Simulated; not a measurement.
## Phonon-limited resistivity of NbInAu in the AlB2 type

Question: is the lattice of NbInAu in the AlB2 type stable, and if so, what are its coupling constant and resistivity?

Main program and level: unnamed code; DFT PBE, scalar-relativistic, plane waves, PAW; PAW set soft_1.

Report form: the programs' logs are mostly left out.

The structure was built from a prototype and need not be the compound's stable phase.

**1. The starting structure**

The structure is hexagonal, space group P-6m2 (No. 187). The conventional cell has a = 4.064 Å, b = 4.064 Å, c = 4.267 Å, α = 90.00°, β = 90.00°, γ = 120.00°. Nearest to Nb lie 6 In at 3.17 Å and 6 Au at 3.17 Å. In has 3 Au at 2.35 Å and 6 Nb at 3.17 Å nearest. Nearest to Au lie 3 In at 2.35 Å and 6 Nb at 3.17 Å. Farther neighbours are not listed.

**2. Rough relaxation**

The start is far from rest, so a relaxation with loose thresholds does the first part.

Input file input.yaml:

```yaml
crystal:
  lattice:
    - [4.06428, 0.0, 0.0]
    - [-2.03214, 3.51977, 0.0]
    - [0.0, 0.0, 4.26749]
  atoms:
    - { symbol: Nb, position: [0.0, 0.0, 0.0] }
    - { symbol: In, position: [0.33333333, 0.66666667, 0.5] }
    - { symbol: Au, position: [0.66666667, 0.33333333, 0.5] }
kpoints:
  mp_grid: { grid: [6, 6, 6] }
hamiltonian:
  xc: pbe
  pseudopotentials: { kind: paw, paw: { folder: soft_1 } }
scf:
  occupations: { method: gaussian, width: 0.1 }
output:
  forces: true
  stress: true
  eigenvalues: true
relax:
  adjacent_minimum: "off"
  f_tol: 0.05
  max_steps: 80
  cell: { stress_tol: 0.5 }
```

The run is started by

```
> dft run input.yaml --threads 4 --pin off --max-ram 12288MiB --backend cpu --events-out ev --progress --plain --runs-dir out
```

Run time: 18 s. Hardware: 4 threads of Arm Neoverse V1, shared host; peak memory 0.42 GiB; 66 s of CPU time.

Step by step:

```csv
step,energy less that of the first step (eV),largest force component (eV/Å),pressure (GPa),volume (Å³)
1,0.0000,0.0000,19.04,61.05
2,-1.0558,0.0000,2.95,65.03
3,-1.5221,0.0000,0.58,64.08
4,-1.9155,0.0000,-0.25,62.53
5,-2.3024,0.0000,-0.27,60.70
6,-2.6225,0.0000,0.73,58.71
7,-2.8157,0.0000,2.43,56.89
8,-2.8505,0.0000,-1.20,57.82
9,-2.8527,0.0000,0.30,57.23
10,-2.8529,0.0000,0.00,57.38
11*,-2.8641,0.0000,0.41,57.38
12,-2.8646,0.0000,0.04,57.51
13*,-2.8647,0.0000,0.04,57.51
```

Relaxation steps marked * repeat the geometry before them on a plane-wave basis chosen anew for their cell, so energy and pressure can jump there.

Forces are held to the 12 operations that the run works with; a distortion that breaks them can't arise in this run.

```csv
cell as run,before,after,change
a (Å),4.064,4.699,+15.6 %
b (Å),4.064,4.699,+15.6 %
c (Å),4.267,3.007,-29.5 %
volume (Å³/atom),20.35,19.17,-5.8 %
```

Final coordinates:

```xyz
3
Lattice="4.6989 0.0000 0.0000 -2.3495 4.0694 0.0000 0.0000 0.0000 3.0074" Properties=species:S:1:pos:R:3 pbc="T T T"
Nb    0.0000    0.0000    0.0000
In    0.0000    2.7129    1.5037
Au    2.3495    1.3565    1.5037
```

This step gave:

| Property | Result |
| --- | --- |
| pressure | 0.03658 GPa |
| volume per atom | 19.17 Å³/atom |
| metallic on mesh | yes |
| gap on the k-mesh | 0 eV |

The largest force is now zero by symmetry and the largest stress component 0.068 GPa.

**3. Relaxation**

Lattice constant and positions set the bands and the force constants, so the cell is relaxed first.

input.yaml, the sections that differ from step 2:

```yaml
crystal:
  lattice:
    - [4.6989433783, 0.0, 0.0]
    - [-2.3494716892, 4.0694043366, 0.0]
    - [0.0, 0.0, 3.0074342169]
  atoms:
    - { symbol: Nb, position: [0.0, 0.0, 0.0] }
    - { symbol: In, position: [0.3333333333, 0.6666666667, 0.5] }
    - { symbol: Au, position: [0.6666666667, 0.3333333333, 0.5] }
kpoints:
  mp_grid: { grid: [9, 9, 10] }
relax:
  adjacent_minimum: "off"
  f_tol: 0.005
  max_steps: 80
  cell: { stress_tol: 0.05 }
# hamiltonian, scf, output: as in step 2
```

Wall time 16 s (4 threads); peak memory 0.49 GiB; 62 s of CPU time.

The steps of the relaxation:

```csv
step,energy less that of the first step (eV),largest force component (eV/Å),pressure (GPa),volume (Å³)
1,0.0000,0.0000,0.20,57.51
2,-0.0018,0.0000,-0.71,58.00
3,-0.0030,0.0000,0.39,57.50
4,-0.0032,0.0000,-0.01,57.66
5,-0.0032,0.0000,-0.01,57.66
```

The log counts 1 steps on a newly chosen plane-wave basis, not all of them marked here; energy and pressure can jump at such steps.

```csv
"conventional cell, symmetrised",before,after,change
a (Å),4.699,4.681,-0.4 %
b (Å),4.699,4.681,-0.4 %
c (Å),3.007,3.039,+1.0 %
volume (Å³/atom),19.17,19.22,+0.3 %
```

The relaxed structure:

```xyz
3
Lattice="4.6807 0.0000 0.0000 -2.3404 4.0536 0.0000 0.0000 0.0000 3.0390" Properties=species:S:1:pos:R:3 pbc="T T T"
Nb    0.0000    0.0000    0.0000
In    0.0000    2.7024    1.5195
Au    2.3404    1.3512    1.5195
```

Numbers from this step:

* pressure: -0.005463 GPa
* volume per atom: 19.22 Å³/atom

The largest force is now zero by symmetry and the largest stress component 0.0082 GPa.

**4. Tight relaxation**

No force is left; the cell is relaxed once more with another smearing and tight thresholds.

input.yaml, the sections that differ from step 3:

```yaml
crystal:
  lattice:
    - [4.6807340244, 0.0, 0.0]
    - [-2.3403670122, 4.0536345735, 0.0]
    - [0.0, 0.0, 3.0389668589]
  atoms:
    - { symbol: Nb, position: [0.0, 0.0, 0.0] }
    - { symbol: In, position: [0.3333333333, 0.6666666667, 0.5] }
    - { symbol: Au, position: [0.6666666667, 0.3333333333, 0.5] }
kpoints:
  mp_grid: { grid: [6, 6, 10] }
scf:
  occupations: { method: methfessel_paxton, width: 0.2 }
relax:
  adjacent_minimum: "off"
  f_tol: 0.001
  max_steps: 60
  cell: { stress_tol: 0.01 }
# hamiltonian, output: as in step 3
```

Elapsed: 9.4 s, on 4 threads; peak memory 0.45 GiB.

The steps of the relaxation:

```csv
step,energy less that of the first step (eV),largest force component (eV/Å),pressure (GPa),volume (Å³)
1,0.0000,0.0000,-0.03,57.66
2,0.0000,0.0000,0.11,57.59
3,0.0000,0.0000,-0.06,57.66
4,-0.0001,0.0000,0.00,57.64
5,-0.0001,0.0000,0.00,57.64
```

The log counts 1 steps on a newly chosen plane-wave basis, not all of them marked here; energy and pressure can jump at such steps.

```csv
"conventional cell, symmetrised",before,after,change
a (Å),4.681,4.683,+0.1 %
b (Å),4.681,4.683,+0.1 %
c (Å),3.039,3.035,-0.1 %
volume (Å³/atom),19.22,19.21,-0.0 %
```

The relaxed structure:

```xyz
3
Lattice="4.6831 0.0000 0.0000 -2.3416 4.0557 0.0000 0.0000 0.0000 3.0347" Properties=species:S:1:pos:R:3 pbc="T T T"
Nb    0.0000    0.0000    0.0000
In    0.0000    2.7038    1.5173
Au    2.3416    1.3519    1.5173
```

This step gave:

```yaml
pressure: 1.62e-5 GPa
volume_per_atom: 19.21 Å³/atom
```

The largest force is now zero by symmetry and the largest stress component 6.1e-4 GPa, small enough for phonons.

**5. Phonons: q 2×2×2, k 4×4×6**

Before any scattering is computed, the phonons show whether the structure is a minimum.

Input file input.yaml:

```yaml
crystal:
  lattice:
    - [4.6831259005, 0.0, 0.0]
    - [-2.3415629502, 4.055705999, 0.0]
    - [0.0, 0.0, 3.0346917947]
  atoms:
    - { symbol: Nb, position: [0.0, 0.0, 0.0] }
    - { symbol: In, position: [0.3333333333, 0.6666666667, 0.5] }
    - { symbol: Au, position: [0.6666666667, 0.3333333333, 0.5] }
kpoints:
  mp_grid: { grid: [4, 4, 6] }
hamiltonian:
  xc: pbe
  pseudopotentials: { kind: paw, paw: { folder: soft_1 } }
scf:
  occupations: { method: methfessel_paxton, width: 0.2 }
output:
  eigenvalues: true
phonons:
  method: dfpt
  qmesh: [2, 2, 2]
  temperatures: { t_max: 1000, t_step: 50 }
  qpath:
    path:
      - [[0.0, 0.0, 0.0], [0.5, 0.0, 0.0], [0.33333333, 0.33333333, 0.0], [0.0, 0.0, 0.0], [0.0, 0.0, 0.5], [0.5, 0.0, 0.5], [0.33333333, 0.33333333, 0.5], [0.0, 0.0, 0.5]]
      - [[0.5, 0.0, 0.5], [0.5, 0.0, 0.0]]
      - [[0.33333333, 0.33333333, 0.5], [0.33333333, 0.33333333, 0.0]]
    npoints: 10
```

Wall time 42 s (4 threads); peak memory 0.54 GiB; 2.6 min of CPU time.

This step gave:

| Item | Value |
| --- | --- |
| zero point energy | 0.06281 eV/cell |
| share of imaginary modes in the plain interpolation between solved wavevectors | 0 |
| highest frequency, solved or plainly interpolated | 198.9 cm⁻¹ |
| Debye temperature (second moment) | 229 K |

Solved on the 2×2×2 mesh alone; all other wavevectors are interpolated. Phonon branches along the path, in cm⁻¹:

```csv
point,branch 1,branch 2,branch 3,branch 4,branch 5,branch 6,branch 7,branch 8,branch 9
Γ,0,0,0,34,111,125,125,186,186
halfway,28,33,44,75,106,114,116,183,193
M,41,43,59,88,99,106,126,174,199
halfway,39,43,59,88,99,100,134,178,195
K,37,46,60,85,98,98,141,184,188
halfway,29,37,47,84,104,110,116,184,193
Γ,0,0,0,34,111,125,125,186,186
halfway,52,54,54,85,124,140,140,184,184
A,67,70,70,109,144,157,157,180,180
halfway,62,62,73,104,130,157,170,174,180
L,51,52,78,100,121,158,167,177,181
halfway,45,54,78,104,120,159,160,176,185
H,40,54,78,108,118,154,160,177,187
halfway,58,60,74,104,127,158,170,171,182
A,67,70,70,109,144,157,157,180,180
jump to L,51,52,78,100,121,158,167,177,181
halfway,48,62,75,91,104,130,147,175,193
M,41,43,59,88,99,106,126,174,199
jump to H,40,54,78,108,118,154,160,177,187
halfway,42,64,77,92,110,116,157,178,188
K,37,46,60,85,98,98,141,184,188
```

Among the solved wavevectors the lowest mode, translations apart, is 34.1 cm⁻¹, so these are real on this k mesh.

**6. Electron–phonon run: q 2×2×2, k 4×4×6, scattering 8×8×8**

The cheapest meshes give a first estimate and the cost of a run.

input.yaml, as its differences from that of step 5:

```diff
@@ -28 +28,6 @@
     npoints: 10
+  electrical_resistivity:
+    mesh: [8, 8, 8]
+    temperatures: [20.0, 50.0, 77.0, 100.0, 150.0, 200.0, 300.0, 400.0, 600.0, 800.0]
+  superconductivity: { mesh: [8, 8, 8], eliashberg_equations: false }
+  electron_occupations: "off"
```

The job ended after 79 s (4 threads; peak memory 0.8 GiB).

This step gave:

* resistivity at 300 K: 86.08 μΩ cm, mean of the axes
* coupling constant λ: 0.8389
* density of states at the Fermi level: 1.557 states/eV a spin and cell
* log mean phonon energy ħω_log: 9.083 meV
* transport coupling constant λ_tr: 0.7666, 0.7666, 1.028 (xx, yy, zz)
* Drude plasma energy: 3.135, 3.135, 3.818 eV (xx, yy, zz)
* resistivity times mean free path: 14.61, 14.61, 11.35 × 10⁻¹⁶ Ω m² (xx, yy, zz)
* second-moment phonon energy ħω₂: 11.39 meV

Phonon-limited, linearised Boltzmann equation on a 8x8x8 mesh. Resistivity against temperature; values in μΩ cm:

```csv
temperature (K),along x,along z
20,0.9,0.648
50,8.78,8.45
77,18.0,16.8
100,26.0,23.7
150,42.9,37.9
200,59.2,51.4
300,90.7,76.9
400,121,101
600,177,145
800,231,185
```

By its own test the run is not converged in the mesh. λ = 0.839 and 86.1 μΩ cm at 300 K. The run's own test puts 38 % between its two finest meshes on the component of the resistivity at 300 K that moves most, so it is not converged. By the run's own test λ moves by 561 % between its two finest scattering meshes.

**7. Electron–phonon run: q 3×3×2, k 6×6×8, scattering 8×8×12**

The next rung changes the q mesh, which sets the reach of the force constants and couplings; the k mesh of the density and its response; the scattering mesh, which samples the Fermi surface.

input.yaml, as its differences from that of step 6:

```diff
@@ -10,3 +10,3 @@
 kpoints:
-  mp_grid: { grid: [4, 4, 6] }
+  mp_grid: { grid: [6, 6, 8] }
 hamiltonian:
@@ -20,3 +20,3 @@
   method: dfpt
-  qmesh: [2, 2, 2]
+  qmesh: [3, 3, 2]
   temperatures: { t_max: 1000, t_step: 50 }
@@ -29,5 +29,4 @@
   electrical_resistivity:
-    mesh: [8, 8, 8]
+    mesh: [8, 8, 12]
     temperatures: [20.0, 50.0, 77.0, 100.0, 150.0, 200.0, 300.0, 400.0, 600.0, 800.0]
-  superconductivity: { mesh: [8, 8, 8], eliashberg_equations: false }
-  electron_occupations: "off"
+  superconductivity: { mesh: [8, 8, 12] }
```

It took 3.8 min on 4 threads; peak memory 0.85 GiB; 15 min of CPU time.

Numbers from this step:

- zero point energy: 0.06094 eV/cell
- highest frequency, solved or plainly interpolated: 199.1 cm⁻¹
- Debye temperature (second moment): 223 K
- resistivity at 300 K: 109.4 μΩ cm, mean of the axes
- coupling constant λ: 1.098
- density of states at the Fermi level: 1.775 states/eV a spin and cell
- log mean phonon energy ħω_log: 8.71 meV
- transport coupling constant λ_tr: 1.032, 1.032, 1.359 (xx, yy, zz)
- Drude plasma energy: 3.273, 3.273, 3.293 eV (xx, yy, zz)
- resistivity times mean free path: 13.13, 13.13, 12.51 × 10⁻¹⁶ Ω m² (xx, yy, zz)
- second-moment phonon energy ħω₂: 10.41 meV

By its own test the run is not converged in the mesh. λ = 1.10 and 109 μΩ cm at 300 K, against 0.839 and 86.1 in the run with q 2×2×2, k 4×4×6, scattering 8×8×8 (+30.9 % and +27.1 %). The run's own test puts 15 % between its two finest meshes on the component of the resistivity at 300 K that moves most. By the run's own test λ moves by 10 % between its two finest scattering meshes.

**8. Coupling and resistivity: scattering mesh 12×12×16**

The next rung changes the scattering mesh, which samples the Fermi surface.

input.yaml, as its differences from that of step 7:

```diff
@@ -29,4 +29,4 @@
   electrical_resistivity:
-    mesh: [8, 8, 12]
+    mesh: [12, 12, 16]
     temperatures: [20.0, 50.0, 77.0, 100.0, 150.0, 200.0, 300.0, 400.0, 600.0, 800.0]
-  superconductivity: { mesh: [8, 8, 12] }
+  superconductivity: { mesh: [12, 12, 16] }
```

The job ended after 4.7 min (4 threads; peak memory 1.1 GiB).

This step gave:

| Item | Value |
| --- | --- |
| resistivity at 300 K | 104.1 μΩ cm, mean of the axes |
| coupling constant λ | 0.9453 |
| density of states at the Fermi level | 1.549 states/eV a spin and cell |
| log mean phonon energy ħω_log | 8.735 meV |
| transport coupling constant λ_tr | 0.8398, 0.8398, 1.103 (xx, yy, zz) |
| Drude plasma energy | 3.096, 3.096, 3.043 eV (xx, yy, zz) |
| resistivity times mean free path | 14.88, 14.88, 16.1 × 10⁻¹⁶ Ω m² (xx, yy, zz) |
| second-moment phonon energy ħω₂ | 10.46 meV |

The Eliashberg function α²F has structure finer than the step of the table below, so its rows give means over 1 meV, whole bins alone (the curve runs from 0.096 to 24.6 meV). Peaks (meV: height): α²F 7.0: 1.10, 8.6: 0.689, 13.2: 0.792, 16.3: 0.577; α²F tr 7.0: 1.06, 8.6: 0.612, 10.7: 0.282, 13.2: 0.667, 16.1: 0.406.

Eliashberg function α²F against phonon energy; means over each step:

```csv
phonon energy (meV),α²F,α²F tr
1,1.7e-4,5.2e-5
2,0.00199,9.5e-4
3,0.00908,0.00607
4,0.0455,0.0363
5,0.176,0.174
6,0.241,0.308
7,0.786,0.799
8,0.603,0.527
9,0.326,0.296
10,0.0698,0.0804
11,0.169,0.217
12,0.241,0.207
13,0.455,0.396
14,0.199,0.213
15,0.224,0.224
16,0.382,0.306
17,0.0414,0.0577
18,0.0406,0.0502
19,0.0584,0.0573
20,0.0980,0.0814
21,0.0993,0.0986
22,0.110,0.113
23,0.0879,0.0907
24,0.0461,0.0559
```

By its own test the run is not converged in the mesh. λ = 0.945 and 104 μΩ cm at 300 K, against 1.10 and 109 in the run with q 3×3×2, k 6×6×8, scattering 8×8×12 (-13.9 % and -4.8 %). The run's own test puts 30 % between its two finest meshes on the component of the resistivity at 300 K that moves most, more than that change. By the run's own test λ moves by 17 % between its two finest scattering meshes.

(Continued in part 2 of 2.)

[Logs are printed without paths, hosts, clocks, repeated set-up lines and the standing remarks that a program may print on its own settings, such as how far it seeks lower states.]

[Hosts, paths, dates, database ids (printed as entryN), source tags and the programs' standing remarks are cut or masked in the printed files.]
